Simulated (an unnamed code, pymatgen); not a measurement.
# What does Na₂VN₂ look like in a diffractometer?

Space group P-3m1 (no. 164), a = 2.9711 Å, c = 8.8595 Å.

```csv
site,atom,x,y,z
1a,V,0,0,0
2d,Na,1/3,2/3,0.6938
2d,N,1/3,2/3,0.1205
```

A made-up structure: cell and coordinates come from a PBE relaxation of a made-up starting structure.

Give the powder pattern for neutrons of λ = 2.41 Å, 2θ from 10° to 150° (lines of intensity 2 or more; isotropic B of 0.66 Å² (V), 0.82 Å² (Na) and 1.08 Å² (N)).

| 2θ (°) | d (Å) | I | hkl |
| --- | --- | --- | --- |
| 15.634 | 8.8595 | 68.4 | 001 |
| 31.570 | 4.4297 | 3.5 | 002 |
| 48.163 | 2.9532 | 2.5 | 003 |
| 55.850 | 2.5731 | 28.2 | 100 |
| 58.374 | 2.4710 | 18.0 | 101 |
| 65.583 | 2.2249 | 100.0 | 102 |
| 65.920 | 2.2149 | 12.6 | 004 |
| 76.799 | 1.9400 | 46.7 | 013 |
| 85.697 | 1.7719 | 14.0 | 005 |
| 91.755 | 1.6786 | 13.6 | 104 |
| 108.415 | 1.4856 | 44.7 | 110 |
| 110.665 | 1.4651 | 15.1 | 111 |
| 111.322 | 1.4593 | 24.9 | 105 |
| 117.639 | 1.4085 | 3.4 | 112 |
| 130.458 | 1.3271 | 4.9 | 113 |
| 138.985 | 1.2865 | 14.2 | 200 |
| 140.408 | 1.2807 | 17.2 | 106 |
| 142.329 | 1.2732 | 9.8 | 021 |
| 144.385 | 1.2656 | 6.0 | 007 |

The strongest lines are 102 at 65.58°, 001 at 15.63° and 013 at 76.80°. These are simulated lines (pymatgen; kinematic powder neutron diffraction, constant wavelength, bound coherent scattering lengths of natural elements, Lorentz factor 1/(sin² θ cos θ), nuclear scattering alone). In this Laue class inequivalent planes fall at the same angle; a line is named by one strong member, which may differ between radiations.

Run times and hardware (Na2VN2), all on 4 threads of Arm Neoverse V1, shared host:

| program | run | level | atoms | k-mesh | cutoff | wall time |
| --- | --- | --- | --- | --- | --- | --- |
| pymatgen | neutron powder pattern | – | – | – | – | 1.5 s |
| unnamed code | cell relaxation | PBE, spin-polarised | 5 | 9×9×3 | 420 eV | 27 s |

[Logs are printed without paths, hosts, clocks, repeated set-up lines and the standing remarks that a program may print on its own settings, such as how far it seeks lower states.]

[A formula made up here can match a known compound.]
